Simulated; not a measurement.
# H-GeGe-H chair bilayer (AA) in a perpendicular field

What dipole does a perpendicular field induce in the H-GeGe-H chair bilayer (AA), and does the gap follow? A positive field points along +c.

Program: an electronic-structure code. Level of theory: plane-wave DFT, PBE-D3(BJ), built-in PAW, in the first sound run; inputs show where later runs differ. Results are calculated unless marked as measured.

Report form: the programs' logs are mostly left out.

## (1) The structure

The cell holds 8 atoms: 4 H and 4 Ge. Its edges and angles: a = 3.960 Å, b = 3.960 Å, c = 50.840 Å, α = 90.0°, β = 90.0°, γ = 120.0°. Regions: layer 1: H-GeGe-H chair, 4 atoms (2 H and 2 Ge); layer 2: H-GeGe-H chair, 4 atoms (2 H and 2 Ge). Vacuum lies along c.

## (2) Relaxing the slab

The starting cell is a guess, so the in-plane lattice and the atoms are relaxed first, with the slab cut off from its images along the normal.

The input, input.yaml:

```yaml
crystal:
  lattice:
    - [3.96, 0.0, 0.0]
    - [-1.98, 3.429460599, 0.0]
    - [0.0, 0.0, 50.8399999975]
  atoms:
    - { symbol: H, position: [0.6666666667, 0.3333333333, 0.4022423289] }
    - { symbol: Ge, position: [0.6666666667, 0.3333333333, 0.4319433517] }
    - { symbol: Ge, position: [0.3333333333, 0.6666666667, 0.4476789929] }
    - { symbol: H, position: [0.3333333333, 0.6666666667, 0.4773800157] }
    - { symbol: H, position: [0.6666666667, 0.3333333333, 0.5226199843] }
    - { symbol: Ge, position: [0.6666666667, 0.3333333333, 0.5523210071] }
    - { symbol: Ge, position: [0.3333333333, 0.6666666667, 0.5680566483] }
    - { symbol: H, position: [0.3333333333, 0.6666666667, 0.5977576711] }
  periodic: [true, true, false]
kpoints:
  mp_grid: { grid: [12, 12, 1] }
hamiltonian:
  xc: pbe
  dispersion: d3bj
scf:
  occupations: { method: fermi_dirac, width: 0.05 }
  convergence: { dr2_threshold: 1.0e-09 }
relax:
  f_tol: 0.004
  max_steps: 90
  cell: {}
output:
  write_potential: true
  write_density: true
  volumetric_format: npy
```

Run with:

```console
$ dft run input.yaml --threads 4 --pin off --max-ram 6144MiB --backend cpu --events-out ev --progress --plain --runs-dir out
```

Elapsed: 1.9 min, on 4 threads of Arm Neoverse V1, shared host; peak memory 1.4 GiB.

Relaxation path:

```
step  energy less that of the first step (eV)  largest force component (eV/Å)  volume (Å³)
   1                                   0.0000                          0.7476       690.44
   2                                  -0.0944                          0.2133       711.55
   3                                  -0.1218                          0.0938       723.04
   4                                  -0.1435                          0.1016       725.18
   5                                  -0.1519                          0.0550       722.05
   6                                  -0.1507                          0.1422       714.92
   7                                  -0.1532                          0.0082       721.23
   8                                  -0.1535                          0.0175       719.21
   9                                  -0.1536                          0.0090       720.66
  10                                  -0.1536                          0.0049       720.85
  11                                  -0.1536                          0.0000       720.69
 12*                                  -0.1568                          0.0008       720.69
```

Relaxation steps marked * repeat the geometry before them on a plane-wave basis chosen anew for their cell, so energy and pressure can jump there. Relaxation step 6 was tried and not accepted.

The run keeps the 12 symmetry operations that it works with, so distortions that break them were not tested.

```csv
cell as run,before,after,change
a (Å),3.960,4.046,+2.2 %
b (Å),3.960,4.046,+2.2 %
```

The atoms that moved most (Å, along periodic axes as changes of fractional coordinates times the final cell, across vacuum about the mean position):

| atom | dx | dy | dz | length |
| --- | --- | --- | --- | --- |
| Ge2 | 0.000 | 0.000 | 0.663 | 0.663 |
| Ge7 | 0.000 | 0.000 | -0.663 | 0.663 |
| H5 | 0.000 | 0.000 | -0.636 | 0.636 |
| H4 | 0.000 | 0.000 | 0.636 | 0.636 |
| H1 | 0.000 | 0.000 | 0.623 | 0.623 |
| H8 | 0.000 | 0.000 | -0.623 | 0.623 |
| Ge6 | 0.000 | 0.000 | -0.599 | 0.599 |
| Ge3 | 0.000 | 0.000 | 0.599 | 0.599 |

The lattice constant a goes from 3.960 to 4.046 Å.

## (3) Atoms held, field 0, start network

A sawtooth potential applies the field, turning back in the middle of the vacuum. With the dipole correction the typed value is the field outside the slab. The induced dipole is small, so the SCF threshold is tight.

The cell differs from the one that the last finished run ended in (c 50.840 → 26.695 Å).

The input, input.yaml:

```yaml
crystal:
  lattice:
    - [4.0458113673, 0.0, 0.0]
    - [-2.0229056836, 3.503775423, 0.0]
    - [0.0, 0.0, 26.6946300942]
  atoms:
    - { symbol: H, position: [0.6666666667, 0.3333333333, 0.3371464586] }
    - { symbol: Ge, position: [0.6666666667, 0.3333333333, 0.3952334657] }
    - { symbol: Ge, position: [0.3333333333, 0.6666666667, 0.4228055136] }
    - { symbol: H, position: [0.3333333333, 0.6666666667, 0.4807549519] }
    - { symbol: H, position: [0.6666666667, 0.3333333333, 0.5192450481] }
    - { symbol: Ge, position: [0.6666666667, 0.3333333333, 0.5771944864] }
    - { symbol: Ge, position: [0.3333333333, 0.6666666667, 0.6047665343] }
    - { symbol: H, position: [0.3333333333, 0.6666666667, 0.6628535414] }
kpoints:
  mp_grid: { grid: [12, 12, 1] }
  band_path:
    path: [[0, 0, 0], [0.5, 0, 0], [0.33333333, 0.33333333, 0], [0, 0, 0]]
    npoints: 16
hamiltonian:
  xc: pbe
  dispersion: d3bj
scf:
  occupations: { method: fermi_dirac, width: 0.02585 }
  convergence: { dr2_threshold: 1.0e-10 }
efield:
  axis: 3
  dipole_correction: true
  ramp_position: 0.97
  ramp_width: 0.06
  amplitude: 0
output:
  dos: { projected: true, e_range: [-6, 5] }
  bader: true
  write_potential: true
  write_density: true
  volumetric_format: npy
  elf: true
```

Elapsed: 49 s, on 4 threads; peak memory 0.89 GiB.

This step gave:

| Quantity | Value |
| --- | --- |
| gap on the k-mesh | 0.9777 eV |
| dipole along the normal | -2.27e-6 e·Å |
| gap along the path | 0.9777 eV |
| smallest direct gap along the path | 0.9777 eV |
| ionisation energy, upper face | 4.894 eV |
| electron affinity, upper face | 3.917 eV |
| gap, the smaller of path and mesh | 0.9777 eV |

Running mean over a fixed 2.5 Å (it still follows the layers) of the planar mean; the ramp of the sawtooth is left out. Electron's electrostatic potential energy less the Fermi level against z:

z (Å), electron's electrostatic potential energy less the Fermi level (eV) and a bar from the least value:
```
        4       4.39 ##############################
        5       4.39 ##############################
        6       4.39 ##############################
        7       4.36 ##############################
        8       3.79 ############################
        9       1.89 ######################
       10      -3.08 #######
       11      -5.22 
       12      -2.35 #########
       13       1.74 ######################
       14       0.84 ###################
       15      -3.70 #####
       16      -5.09 
       17      -1.53 ############
       18       2.86 #########################
       19       4.06 #############################
       20       4.38 ##############################
       21       4.39 ##############################
       22       4.39 ##############################
       23       4.39 ##############################
```

The density of states has structure finer than the step of the table below, so its rows give means over 0.25 eV, whole bins alone (the curve runs from -6 to 2.46 eV). Peaks (eV: height): -4.240: 5.26, -3.770: 9.11, -3.440: 9.54, -3.350: 15.7, -3.190: 15.5, 2.020: 2.75.

The density of states by energy, zero at the Fermi level of the run, which the smearing sets inside the gap; means over each step:

energy (eV), density of states (states/eV a cell) and a bar:
```
    -4.75        0.0 
    -4.50        1.6 #####
    -4.25        3.1 ##########
    -4.00        1.4 #####
    -3.75        6.2 #####################
    -3.50        5.1 #################
    -3.25        8.9 ##############################
    -3.00        4.5 ###############
    -2.75        3.3 ###########
    -2.50        2.6 #########
    -2.25        2.9 ##########
    -2.00        2.7 #########
    -1.75        1.8 ######
    -1.50        1.4 #####
    -1.25        1.1 ####
    -1.00        0.9 ###
    -0.75        0.7 ##
    -0.50        0.2 #
    -0.25        0.0 
     0.00        0.0 
     0.25        0.0 
     0.50        0.0 
     0.75        0.0 
     1.00        0.1 
     1.25        0.2 #
     1.50        1.3 ####
     1.75        2.3 ########
     2.00        2.7 #########
     2.25        2.1 #######
```

Projected DOS per atom over height of the atomic layer and energy from the Fermi level. Layers: H Ge Ge H H Ge Ge H from below.

Ten even steps from '_' (0.00 states/eV) to '@' (1.09 states/eV), each cell a mean:
```
__====____====__
__++++____++++__
__::::____::::__
________________
________________
________________
________________
________________
__....____....__
__::::____::::__
__----____----__
__++++____++++__
__++++____++++__
..++++::::++++..
**@@%%++++%%@@**
--%%%%====%%%%--
--##++....++##--
__==++::::++==__
________________
________________
________________
________________
```
Columns: height of the atomic layer (Å) from 9 to 17.7 (not evenly spaced); rows upwards: energy from the Fermi level (eV) from -5.96 to 2.41.

Electronic bands along the path, in eV, zero at the Fermi level of the run, which the smearing sets inside the gap:

```
  point  band 27  band 28  band 29  band 30  band 31  band 32  band 33  band 34
      Γ    -0.55    -0.55    -0.50    -0.50     0.48     0.76     3.35     3.60
halfway    -3.12    -2.64    -1.47    -1.41     1.67     1.92     3.41     4.01
      M    -3.44    -3.19    -2.07    -2.01     1.36     1.44     3.11     3.51
halfway    -3.56    -3.22    -2.98    -2.94     2.84     2.99     3.46     3.62
      K    -3.82    -3.73    -3.33    -3.33     3.28     3.48     3.48     4.34
halfway    -3.16    -2.83    -2.15    -2.04     3.12     3.18     3.30     3.39
      Γ    -0.55    -0.55    -0.50    -0.50     0.48     0.76     3.35     3.60
```

Electrostatic potential energy in the ca plane at fractional y = 0.333, with atoms of H and Ge within 0.2 Å of it. With pseudopotentials it is smooth inside the atoms' cores, unlike the true potential.

Ten even steps from '0' (-37 eV) to '9' (3 eV), each cell a mean:
```
99999999999999999999998877899999999987788999
99999999999999999999987423689999998742258999
99999999999999999997464000279999845510026899
99999999999999999994043000269999602400015899
99999999999999999997575100379999856620026899
99999999999999999999997534689999999853368999
99999999999999999999999877899999999987788999
99999999999999999999999998889999999999888999
99999999999999999999999998888999999999888899
99999999999999999999999998888999999999888899
99999999999999999999999988889999999999888999
```
Columns run along c (16.0 Å, from fractional 0.07 to 0.67 of the cell; values clipped at the 3rd and 97th percentile), rows up along a (4.0 Å). Atoms in or near the plane, at fractional coordinates: H at (0.34, 0.67), Ge at (0.40, 0.67), H at (0.52, 0.67), Ge at (0.58, 0.67).

ELF in the ca plane at fractional y = 0.333, with atoms of H and Ge within 0.2 Å of it. It is the smooth field of the valence electrons, not physical close to the nuclei.

Values in units of 1e-1, 6 rows by 16 columns, each cell a mean:
```
0.0 0.0 0.0 0.0 0.0 2.3 7.9 7.5 3.9 5.4 2.4 1.9 5.9 3.9 5.5 1.7
0.0 0.0 0.0 0.0 0.2 5.8 9.9 9.7 2.8 2.3 2.3 5.7 9.1 1.7 3.0 1.8
0.0 0.0 0.0 0.0 0.2 5.2 9.8 9.6 3.1 3.0 2.3 5.0 8.9 2.1 3.6 1.8
0.0 0.0 0.0 0.0 0.0 1.2 5.6 5.5 4.0 6.0 2.4 1.0 3.9 4.4 5.9 1.8
0.0 0.0 0.0 0.0 0.0 0.0 0.1 0.3 2.8 4.9 3.0 1.9 0.3 3.6 4.6 3.2
0.0 0.0 0.0 0.0 0.0 0.0 0.6 0.8 3.2 5.5 2.8 1.3 0.6 4.0 5.2 2.8
```
Columns run along c (16.0 Å, from fractional 0.07 to 0.67 of the cell), rows up along a (4.0 Å). Atoms in or near the plane, at fractional coordinates: H at (0.34, 0.67), Ge at (0.40, 0.67), H at (0.52, 0.67), Ge at (0.58, 0.67).

Valence density in the ca plane at fractional y = 0.333, with atoms of H and Ge within 0.2 Å of it. It is the smooth field of the valence electrons, not physical close to the nuclei.

Ten steps, logarithmic in the rise over the least value, from '0' (0 e/Å³) to '9' (40 e/Å³), each cell a mean:
```
00000000000000000000000111100000000001110000
00000000000000000000111232100000001113311000
00000000000000000001222586310000122247731000
00000000000000000002322698310000133259951000
00000000000000000001222476210000122237631000
00000000000000000000011122100000000112211000
00000000000000000000000011100000000001110000
00000000000000000000000001100000000000110000
00000000000000000000000000000000000000000000
00000000000000000000000000000000000000000000
00000000000000000000000001100000000000110000
```
Columns run along c (16.0 Å, from fractional 0.07 to 0.67 of the cell), rows up along a (4.0 Å). Atoms in or near the plane, at fractional coordinates: H at (0.34, 0.67), Ge at (0.40, 0.67), H at (0.52, 0.67), Ge at (0.58, 0.67).

The gap is 0.98 eV, with the valence edge 4.89 eV and the conduction edge 3.92 eV under the upper vacuum level.

## (4) Single point, field 0.05 V/Å

input.yaml, as its differences from that of step 3:

```diff
@@ -30,6 +30,4 @@
   ramp_width: 0.06
-  amplitude: 0
+  amplitude: 0.05
 output:
-  dos: { projected: true, e_range: [-6, 5] }
-  bader: true
   write_potential: true
@@ -37,2 +35 @@
   volumetric_format: npy
-  elf: true
```

The job ended after 18 s (4 threads; peak memory 0.8 GiB; 70 s of CPU time).

The dipole is 0.0292 e·Å, and the gap 0.961 eV.

## (5) Atoms held, field -0.05 V/Å

input.yaml, as its differences from that of step 4:

```diff
@@ -30,3 +30,3 @@
   ramp_width: 0.06
-  amplitude: 0.05
+  amplitude: -0.05
 output:
```

It took 18 s on 4 threads; peak memory 0.8 GiB; 70 s of CPU time.

The dipole is -0.0292 e·Å, and the gap 0.961 eV.

## (6) Single point, field 0.1 V/Å

input.yaml, as its differences from that of step 5:

```diff
@@ -28,5 +28,5 @@
   dipole_correction: true
-  ramp_position: 0.97
-  ramp_width: 0.06
-  amplitude: -0.05
+  ramp_position: 0.9255
+  ramp_width: 0.1491
+  amplitude: 0.1
 output:
```

Wall time 18 s (4 threads); peak memory 0.8 GiB; 70 s of CPU time.

The dipole is 0.0585 e·Å, and the gap 0.926 eV.

## (7) Single point, field 0.2 V/Å

input.yaml, as its differences from that of step 6:

```diff
@@ -30,3 +30,3 @@
   ramp_width: 0.1491
-  amplitude: 0.1
+  amplitude: 0.2
 output:
```

It took 18 s on 4 threads; peak memory 0.8 GiB.

The dipole is 0.117 e·Å, and the gap 0.836 eV.

## (8) Single point, field 0.3 V/Å

input.yaml, as its differences from that of step 7:

```diff
@@ -28,6 +28,8 @@
   dipole_correction: true
-  ramp_position: 0.9255
-  ramp_width: 0.1491
-  amplitude: 0.2
+  ramp_position: 0.9228
+  ramp_width: 0.1545
+  amplitude: 0.3
 output:
+  dos: { projected: true, e_range: [-6, 5] }
+  bader: true
   write_potential: true
@@ -35 +37,2 @@
   volumetric_format: npy
+  elf: true
```

Wall time 48 s (4 threads); peak memory 0.87 GiB.

The dipole is 0.176 e·Å, and the gap 0.733 eV.

## (9) Response, atoms held

This step: plane-wave DFT, PBE-D3(BJ), built-in PAW; response to a field along the normal, atoms held.

The dipoles give the slope, and the difference of two potentials shows where the field is screened.

This step gave:

* equivalent conductor thickness p/(ε₀AE): 7.467 Å
* distance between the outer atoms: 8.695 Å

The dipole of the cell by applied field:

```csv
applied field (V/Å),dipole of the cell (e·Å)
-0.050,-0.0292
0.000,-2.3e-6
0.050,0.0292
0.100,0.0585
0.200,0.117
0.300,0.176
```

Local field over the applied field, running mean. From the potentials at -0.05 and 0.05 V/Å; running mean over 2.5 Å. The local field over applied field by z:

| z (Å) | local field over applied field |
| --- | --- |
| 5 | 1.000 |
| 6 | 0.996 |
| 7 | 0.962 |
| 8 | 0.790 |
| 9 | 0.504 |
| 10 | 0.201 |
| 11 | 0.130 |
| 12 | 0.223 |
| 13 | 0.367 |
| 14 | 0.345 |
| 15 | 0.170 |
| 16 | 0.130 |
| 17 | 0.281 |
| 18 | 0.595 |
| 19 | 0.864 |
| 20 | 0.980 |
| 21 | 0.998 |
| 22 | 1.000 |

The induced electron density oscillates, so the rows of the table below give means over windows of 1 Å about each position, cut where the curve ends. Its maxima inside the range that stand out by 2 % of the span (Å: e/Å³ per V/Å): 8.7: 0.00320, 10.4: 0.00237, 12.2: -4.2e-4, 13.8: 0.00166, 15.1: 0.00236, 17.1: -2.8e-4. Its minima: 9.6: 2.8e-4, 11.6: -0.00236, 12.9: -0.00166, 14.5: 4.2e-4, 16.3: -0.00237, 17.9: -0.00320.

Electrons, planar mean, per unit field. Table of induced electron density by z; means over each step:

| z (Å) | induced electron density (e/Å³ per V/Å) |
| --- | --- |
| 5 | 1.8e-6 |
| 6 | 2.1e-5 |
| 7 | 2.1e-4 |
| 8 | 0.00142 |
| 9 | 0.00230 |
| 10 | 0.00126 |
| 11 | -3.2e-4 |
| 12 | -0.00111 |
| 13 | -9.0e-4 |
| 14 | 0.00107 |
| 15 | 0.00153 |
| 16 | -9.4e-4 |
| 17 | -9.3e-4 |
| 18 | -0.00265 |
| 19 | -8.5e-4 |
| 20 | -1.1e-4 |
| 21 | -1.0e-5 |
| 22 | -8.2e-7 |

The smaller of the gaps on the path and on the k-mesh, counted as 0 under 0.03 eV. Table of gap by applied field:

```csv
applied field (V/Å),gap (eV)
-0.050,0.961
0.000,0.978
0.050,0.961
0.100,0.926
0.200,0.836
0.300,0.733
```

By hand: between -0.05 and 0.05 V/Å the dipole changes by 0.05850 e·Å, a slope of 0.5850 e·Å²/V. A perfect conductor of thickness t has p = ε₀AEt, so t = 180.95 × 0.5850 / 14.176 = 7.47 Å (e/ε₀ = 180.95 V·Å, A in Å²).

The induced dipole is that of a conductor 7.47 Å thick.

## (10) With spin-orbit coupling

This step: plane-wave DFT, PBE, fully relativistic PAW with spin-orbit coupling.

Heavy atoms split their bands by spin-orbit coupling, so this run uses fully relativistic files and two-component states.

input.yaml, as its differences from that of step 8:

```diff
@@ -16,11 +16,12 @@
   mp_grid: { grid: [12, 12, 1] }
-  band_path:
-    path: [[0, 0, 0], [0.5, 0, 0], [0.33333333, 0.33333333, 0], [0, 0, 0]]
-    npoints: 16
+  band_path: { path: [[0, 0, 0], [0.12, 0, 0]], npoints: 24 }
 hamiltonian:
   xc: pbe
-  dispersion: d3bj
+  pseudopotentials: { kind: paw_fr }
+magnetization:
+  noncollinear: true
+  spin_orbit: true
 scf:
   occupations: { method: fermi_dirac, width: 0.02585 }
-  convergence: { dr2_threshold: 1.0e-10 }
+  convergence: { dr2_threshold: 1.0e-09 }
 efield:
@@ -28,8 +29,6 @@
   dipole_correction: true
-  ramp_position: 0.9228
-  ramp_width: 0.1545
-  amplitude: 0.3
+  ramp_position: 0.97
+  ramp_width: 0.06
+  amplitude: 0
 output:
-  dos: { projected: true, e_range: [-6, 5] }
-  bader: true
   write_potential: true
@@ -37,2 +36 @@
   volumetric_format: npy
-  elf: true
```

Wall time 1.9 min (4 threads); peak memory 2.7 GiB.

This step gave:

```
dipole along the normal            : 1.21e-5 e·Å
gap along the path                 : 0.8840 eV
smallest direct gap along the path : 0.8840 eV
ionisation energy, upper face      : 4.799 eV
electron affinity, upper face      : 3.915 eV
gap, the smaller of path and mesh  : 0.8840 eV
```

Electronic bands along the path, in eV, zero at the Fermi level of the run, which the smearing sets inside the gap:

```
  point  band 57  band 58  band 59  band 60  band 61  band 62  band 63  band 64
      Γ    -0.50    -0.50    -0.44    -0.44     0.44     0.44     0.72     0.72
halfway    -0.66    -0.66    -0.61    -0.61     1.00     1.00     1.17     1.17
    end    -0.89    -0.89    -0.84    -0.84     1.66     1.66     1.76     1.76
```

The gap is 0.88 eV, with the valence edge 4.80 eV and the conduction edge 3.91 eV under the upper vacuum level.

(Part 1 of 2 ends here.)

[Logs are printed without paths, hosts, clocks, repeated set-up lines and the standing remarks that a program may print on its own settings, such as how far it seeks lower states.]

[Hosts, paths, dates, database ids (printed as entryN), source tags and the programs' standing remarks are cut or masked in the printed files.]

[Maps of the electrostatic potential energy from the program leave out the sawtooth potential of an applied field or a dipole correction, so their vacuum need not be flat; planar profiles and work functions include it.]
